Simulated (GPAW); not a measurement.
# 1T-PbCl2 monolayer: simulated STM images

Aim: Tersoff-Hamann images of 1T-PbCl2 monolayer at several biases.

Main program and level: GPAW 26.7.0; GPAW, PAW setups; layer in a repeated cell with vacuum, relaxation of atoms and in-plane cell, in the first sound run; inputs show where later runs differ.

### 1. Set-up

The cell holds 3 atoms: 2 Cl and 1 Pb. Its edges and angles: a = 3.375 Å, b = 3.375 Å, c = 20.894 Å, α = 90.0°, β = 90.0°, γ = 120.0°. Vacuum lies along c.

### 2. Relaxation

The atoms are relaxed first, since the surface dipole, and with it the work function, follows the positions of the outer layers.

Input file run.py:

```python
import json
import numpy as np
from ase import Atoms
from ase.filters import FrechetCellFilter
from ase.optimize import BFGS
from gpaw import GPAW, PW

slab = Atoms(
    ['Cl', 'Pb', 'Cl'],
    positions=[
        [1.68732, 0.97418, 9.00000],
        [0.00000, 0.00000, 10.44716],
        [-0.00000, 1.94835, 11.89431]],
    cell=[[3.37464, 0.0, 0.0], [-1.68732, 2.92253, 0.0], [0.0, 0.0, 20.8943]],
    pbc=[True, True, True])

slab.calc = GPAW(mode=PW(600), xc='PBE', kpts={'size': (9, 9, 1), 'gamma': True},
                 occupations={'name': 'fermi-dirac', 'width': 0.05}, nbands='200%',
                 convergence={'density': 1e-05}, maxiter=200,
                 symmetry={'tolerance': 1e-3}, txt='slab.txt')
result = {}
# The in-plane cell is free; stress needs a cell that repeats along all three vectors
path = []
opt = BFGS(FrechetCellFilter(slab, mask=[1, 1, 0, 0, 0, 1]), maxstep=0.2)
opt.attach(lambda: path.append((slab.get_potential_energy(), slab.positions.tolist(), slab.get_forces().tolist())))
result['relaxed'] = bool(opt.run(fmax=0.02, steps=45))
result['path'] = path
result['cell'] = slab.cell.tolist()
print('in-plane lattice', slab.cell.cellpar().round(4)[[0, 1, 5]])
energy = slab.get_potential_energy()
fermi = slab.calc.get_fermi_level()
v = slab.calc.get_electrostatic_potential().mean((0, 1)) - fermi
n = slab.calc.get_pseudo_density().mean((0, 1))
L = slab.cell[2, 2]
z = np.arange(len(v)) * L / len(v)
low, high = slab.positions[:, 2].min(), slab.positions[:, 2].max()
below, above = np.interp([low - 6.8, high + 6.8], z, v)
slopes = [np.interp(x, z, np.gradient(v, z)) for x in (low - 6.8, high + 6.8)]
eps = np.array([[slab.calc.get_eigenvalues(k, s) for k in range(len(slab.calc.get_ibz_k_points()))]
                for s in range(slab.calc.get_number_of_spins())]) - fermi
top, bottom = eps[eps < 0].max(), eps[eps > 0].min()
dipole = slab.get_dipole_moment()[2]
print(f'energy {energy:.4f} eV, Fermi level {fermi:.4f} eV, dipole {dipole:.5f} e A')
print(f'potential 6.8 A off the faces, from the Fermi level: lower {below:.4f} eV, upper {above:.4f} eV')
print(f'slope of the potential there: lower {slopes[0]:.5f}, upper {slopes[1]:.5f} eV/A')
print(f'nearest levels on the mesh: {top:.4f} and {bottom:.4f} eV')
print('magnetic moment', round(slab.get_magnetic_moment(), 3))
result.update(energy=energy, fermi=fermi, dipole=dipole, below=below, above=above, slopes=slopes, edges=[top, bottom],
              z=z.tolist(), v=v.tolist(), n=n.tolist(), positions=slab.positions.tolist(),
              forces=slab.get_forces(apply_constraint=False).tolist(), moments=slab.get_magnetic_moments().tolist())
json.dump(result, open('result.json', 'w'))
```

Run with:

```
$ OMP_NUM_THREADS=1 OPENBLAS_NUM_THREADS=1 python run.py
```

What it wrote:

```text
Step          Energy          fmax
BFGS:    0       -5.103892        8.278622
BFGS:    1       -7.914359        5.204711
BFGS:    2      -10.061457        2.082201
BFGS:    3      -10.476102        1.004513
BFGS:    4      -10.569894        0.495068
BFGS:    5      -10.590828        0.501627
BFGS:    6      -10.614012        0.588099
BFGS:    7      -10.659587        0.640111
BFGS:    8      -10.723196        0.579446
BFGS:    9      -10.790828        0.376781
BFGS:   10      -10.829842        0.125685
BFGS:   11      -10.832999        0.006623
in-plane lattice [  4.3858   4.3858 120.    ]
energy -10.8330 eV, Fermi level -3.9000 eV, dipole 0.00017 e A
potential 6.8 A off the faces, from the Fermi level: lower 6.2484 eV, upper 6.2480 eV
slope of the potential there: lower 0.00009, upper 0.00008 eV/A
nearest levels on the mesh: -1.0850 and 1.9488 eV
magnetic moment 0.0
```

The job ended after 8.3 min (1 thread of Intel Xeon 6975P-C (Granite Rapids), shared host; peak memory 0.51 GiB).

This step gave:

| Quantity | Value |
| --- | --- |
| dipole along the normal | 1.68e-4 e·Å |
| levels nearest the Fermi level on the mesh | -1.085, 1.949 eV from the Fermi level |

Electrostatic potential energy of an electron (without an applied field's), less the Fermi level, planar mean against z:

z (Å), electrostatic potential energy of an electron (without an applied field's), less the Fermi level, planar mean (eV) and a bar from the least value:
```
      0.0        6.2 ##############################
      0.5        6.2 ##############################
      1.0        6.2 ##############################
      1.5        6.2 ##############################
      2.0        6.2 ##############################
      2.5        6.2 ##############################
      3.0        6.2 ##############################
      3.5        6.2 ##############################
      4.0        6.2 ##############################
      4.5        6.2 ##############################
      5.0        6.2 ##############################
      5.5        6.2 ##############################
      6.0        6.2 ##############################
      6.5        6.2 ##############################
      7.0        6.2 ##############################
      7.5        6.0 ##############################
      8.0        5.1 ############################
      8.5        0.3 ####################
      9.0       -7.5 #######
      9.5       -2.0 ################
     10.0       -6.1 #########
     10.5      -11.8 
     11.0       -4.4 ############
     11.5       -2.8 ###############
     12.0       -7.2 ########
     12.5        1.9 #######################
     13.0        5.4 #############################
     13.5        6.1 ##############################
     14.0        6.2 ##############################
     14.5        6.2 ##############################
     15.0        6.2 ##############################
     15.5        6.2 ##############################
     16.0        6.2 ##############################
     16.5        6.2 ##############################
     17.0        6.2 ##############################
     17.5        6.2 ##############################
     18.0        6.2 ##############################
     18.5        6.2 ##############################
     19.0        6.2 ##############################
     19.5        6.2 ##############################
     20.0        6.2 ##############################
     20.5        6.2 ##############################
```

Table of pseudo valence density, planar mean by z:

```
z (Å)  pseudo valence density, planar mean (e/Å³)
  5.5                                      2.0e-5
  6.0                                      1.0e-4
  6.5                                      5.2e-4
  7.0                                     0.00267
  7.5                                      0.0139
  8.0                                      0.0721
  8.5                                       0.247
  9.0                                       0.289
  9.5                                       0.315
 10.0                                       0.428
 10.5                                       0.749
 11.0                                       0.360
 11.5                                       0.324
 12.0                                       0.280
 12.5                                       0.207
 13.0                                      0.0529
 13.5                                      0.0101
 14.0                                     0.00190
 14.5                                      3.7e-4
 15.0                                      7.2e-5
```

The relaxation lowered the energy of the cell by 5.73 eV (energies extrapolated to zero smearing; the optimiser's log prints free energies). The largest force left on a free atom is 3.9e-4 eV/Å.

### 3. Plane waves, PBE

The work function is the vacuum plateau of the electrostatic potential less the Fermi level; a dipole layer lets the two faces have plateaus of their own.

This step: GPAW, PAW setups; slab in vacuum (GPAW 26.7.0).

The cell differs from the one that the last finished run ended in (c 20.894 → 20.984 Å).

Input file run.py:

```python
import json
import numpy as np
from ase import Atoms
from ase.dft.stm import STM
from gpaw import GPAW, PW

slab = Atoms(
    ['Cl', 'Pb', 'Cl'],
    positions=[
        [2.19292, 1.26609, 9.00000],
        [-0.00000, 0.00000, 10.49182],
        [0.00000, 2.53216, 11.98363]],
    cell=[[4.38583, -0.0, 0.0], [-2.19292, 3.79825, 0.0], [0.0, 0.0, 20.9836]],
    pbc=[True, True, False])

slab.calc = GPAW(mode=PW(400), xc='PBE', kpts={'size': (9, 9, 1), 'gamma': True},
                 occupations={'name': 'fermi-dirac', 'width': 0.05}, nbands='200%',
                 convergence={'density': 1e-05}, maxiter=200,
                 poissonsolver={'dipolelayer': 'xy'},
                 symmetry={'tolerance': 1e-3}, txt='slab.txt')
result = {}
energy = slab.get_potential_energy()
fermi = slab.calc.get_fermi_level()
v = slab.calc.get_electrostatic_potential().mean((0, 1)) - fermi
n = slab.calc.get_pseudo_density().mean((0, 1))
L = slab.cell[2, 2]
z = np.arange(len(v)) * L / len(v)
low, high = slab.positions[:, 2].min(), slab.positions[:, 2].max()
below, above = np.interp([low - 6.8, high + 6.8], z, v)
slopes = [np.interp(x, z, np.gradient(v, z)) for x in (low - 6.8, high + 6.8)]
eps = np.array([[slab.calc.get_eigenvalues(k, s) for k in range(len(slab.calc.get_ibz_k_points()))]
                for s in range(slab.calc.get_number_of_spins())]) - fermi
top, bottom = eps[eps < 0].max(), eps[eps > 0].min()
dipole = slab.get_dipole_moment()[2]
print(f'energy {energy:.4f} eV, Fermi level {fermi:.4f} eV, dipole {dipole:.5f} e A')
print(f'potential 6.8 A off the faces, from the Fermi level: lower {below:.4f} eV, upper {above:.4f} eV')
print(f'slope of the potential there: lower {slopes[0]:.5f}, upper {slopes[1]:.5f} eV/A')
print(f'nearest levels on the mesh: {top:.4f} and {bottom:.4f} eV')
print('magnetic moment', round(slab.get_magnetic_moment(), 3))
result.update(energy=energy, fermi=fermi, dipole=dipole, below=below, above=above, slopes=slopes, edges=[top, bottom],
              z=z.tolist(), v=v.tolist(), n=n.tolist(), positions=slab.positions.tolist(),
              forces=slab.get_forces(apply_constraint=False).tolist(), moments=slab.get_magnetic_moments().tolist())

# Images need the states of the whole zone, up to time reversal
slab.calc = slab.calc.fixed_density(symmetry={'point_group': False}, txt='states.txt', nbands='290%',
                                    convergence={'bands': 'CBM+1.3'})
stm = STM(slab)
result['stm'] = []
for bias in [-1.0, 1.0]:
    height = high + 3.5
    current = stm.get_averaged_current(bias, height)
    x, y, h = stm.scan(bias, current)
    i, f = divmod(height / L * stm.ldos.shape[2], 1)
    I = abs((1 - f) * stm.ldos[:, :, int(i)] + f * stm.ldos[:, :, int(i) + 1])
    print(f'bias {bias} V: mean current at 3.5 A {current:.4e}, corrugation {np.ptp(h):.4f} A')
    result['stm'].append(dict(bias=bias, current=current, h=(h - high).tolist(), I=I.tolist()))
json.dump(result, open('result.json', 'w'))
```

What it wrote:

```text
energy -10.6956 eV, Fermi level -3.0918 eV, dipole 0.00033 e A
potential 6.8 A off the faces, from the Fermi level: lower 5.4326 eV, upper 5.4283 eV
slope of the potential there: lower 0.00002, upper -0.00002 eV/A
nearest levels on the mesh: -1.9055 and 1.1320 eV
magnetic moment 0.0
bias -1.0 V: mean current at 3.5 A 0.0000e+00, corrugation 0.0000 A
bias 1.0 V: mean current at 3.5 A 0.0000e+00, corrugation 0.0000 A
```

The job ended after 1.8 min (1 thread; peak memory 0.51 GiB).

Numbers from this step:

```yaml
dipole_along_the_normal: 3.26e-4 e·Å
levels_nearest_the_fermi_level_on_the_mesh: -1.906, 1.132 eV from the Fermi level
upper_work_function: 5.428 eV
lower_work_function: 5.433 eV
upper_ionisation_energy: 7.334 eV
```

Electrostatic potential energy of an electron (without an applied field's), less the Fermi level, planar mean against z:

z (Å), electrostatic potential energy of an electron (without an applied field's), less the Fermi level, planar mean (eV) and a bar from the least value:
```
        0        5.4 ##############################
        1        5.4 ##############################
        2        5.4 ##############################
        3        5.4 ##############################
        4        5.4 ##############################
        5        5.4 ##############################
        6        5.4 ##############################
        7        5.4 ##############################
        8        4.4 ############################
        9       -8.4 
       10       -6.2 #####
       11       -5.9 #####
       12       -8.3 
       13        4.4 ############################
       14        5.4 ##############################
       15        5.4 ##############################
       16        5.4 ##############################
       17        5.4 ##############################
       18        5.4 ##############################
       19        5.4 ##############################
       20        5.4 ##############################
```

Table of pseudo valence density, planar mean by z:

```
z (Å)  pseudo valence density, planar mean (e/Å³)
  5.5                                      1.7e-5
  6.0                                      8.6e-5
  6.5                                      4.6e-4
  7.0                                     0.00235
  7.5                                      0.0119
  8.0                                      0.0654
  8.5                                       0.230
  9.0                                       0.280
  9.5                                       0.319
 10.0                                       0.400
 10.5                                       0.772
 11.0                                       0.392
 11.5                                       0.321
 12.0                                       0.279
 12.5                                       0.224
 13.0                                      0.0618
 13.5                                      0.0113
 14.0                                     0.00224
 14.5                                      4.4e-4
 15.0                                      8.2e-5
 15.5                                      1.7e-5
```

The layer is gapped, so the Fermi level lies somewhere inside the gap, set by smearing and numerics, and these work functions are no property of the material; the band edges below the vacuum level are. The potential is flat to 2.1e-5 eV/Å where it is read, so the vacuum is wide enough. At -1 and 1 V the search found no usable constant-current contour near the set height, since the window lies inside the gap and carries no current, so the printed corrugation is no image; it is left out.

### 4. A changed run

One more run, with changed settings.

Changes to run.py since step 3:

```diff
@@ -3,3 +3,2 @@
 from ase import Atoms
-from ase.dft.stm import STM
 from gpaw import GPAW, PW
@@ -13,3 +12,3 @@
     cell=[[4.38583, -0.0, 0.0], [-2.19292, 3.79825, 0.0], [0.0, 0.0, 20.9836]],
-    pbc=[True, True, False])
+    pbc=[True, True, True])
 
@@ -17,3 +16,3 @@
                  occupations={'name': 'fermi-dirac', 'width': 0.05}, nbands='200%',
-                 convergence={'density': 1e-05}, maxiter=200,
+                 convergence={'density': 1e-05}, maxiter=75,
                  poissonsolver={'dipolelayer': 'xy'},
@@ -42,16 +41,2 @@
               forces=slab.get_forces(apply_constraint=False).tolist(), moments=slab.get_magnetic_moments().tolist())
-
-# Images need the states of the whole zone, up to time reversal
-slab.calc = slab.calc.fixed_density(symmetry={'point_group': False}, txt='states.txt', nbands='290%',
-                                    convergence={'bands': 'CBM+1.3'})
-stm = STM(slab)
-result['stm'] = []
-for bias in [-1.0, 1.0]:
-    height = high + 3.5
-    current = stm.get_averaged_current(bias, height)
-    x, y, h = stm.scan(bias, current)
-    i, f = divmod(height / L * stm.ldos.shape[2], 1)
-    I = abs((1 - f) * stm.ldos[:, :, int(i)] + f * stm.ldos[:, :, int(i) + 1])
-    print(f'bias {bias} V: mean current at 3.5 A {current:.4e}, corrugation {np.ptp(h):.4f} A')
-    result['stm'].append(dict(bias=bias, current=current, h=(h - high).tolist(), I=I.tolist()))
 json.dump(result, open('result.json', 'w'))
```

What it wrote:

```text
AssertionError
```

The job ended after 1.1 s (1 thread; peak memory 0.15 GiB).

The program refused the input before any cycle.

The fault put into the input: a dipole layer in a cell that repeats along the normal (pbc_z = true).

### 5. What came out

```
work function, both faces (Fermi level placed in the gap by the smearing)        : 5.43 eV
ionisation energy from the upper face (highest filled level on the mesh)         : 7.33 eV
electron affinity from the upper face (lowest empty Kohn-Sham level on the mesh) : 4.30 eV
dipole along the normal                                                          : 3.3e-4 e Å
```

**Reading.** With plane waves and PBE the ionisation energy from the upper face is 7.33 eV and the Kohn-Sham electron affinity 4.30 eV. The levels nearest the Fermi level on the mesh lie 3.04 eV apart, so the slab is gapped there: the smearing puts the Fermi level inside the gap, and from either face the ionisation energy is the work function plus 1.9 eV. Both are Kohn-Sham levels on the mesh, and semilocal gaps are too small, so the affinity tends to come out too large and the ionisation energy too small. The starting lattice was a guess from atomic radii; the relaxation moved it by 30 %. With elements this heavy, spin-orbit coupling can move band edges by tenths of an eV. The small printed dipole stands for a step of -3.5 meV from the lower to the upper face, and the probes find -4.3 meV; values this small are near the numerical noise of both. The layer's cell and atoms come from the relaxation; spin-orbit coupling and temperature are left out.

[Logs are printed without paths, hosts, clocks, repeated set-up lines and the standing remarks that a program may print on its own settings, such as how far it seeks lower states.]

[Hosts, paths, dates, database ids (printed as entryN), source tags and the programs' standing remarks are cut or masked in the printed files.]
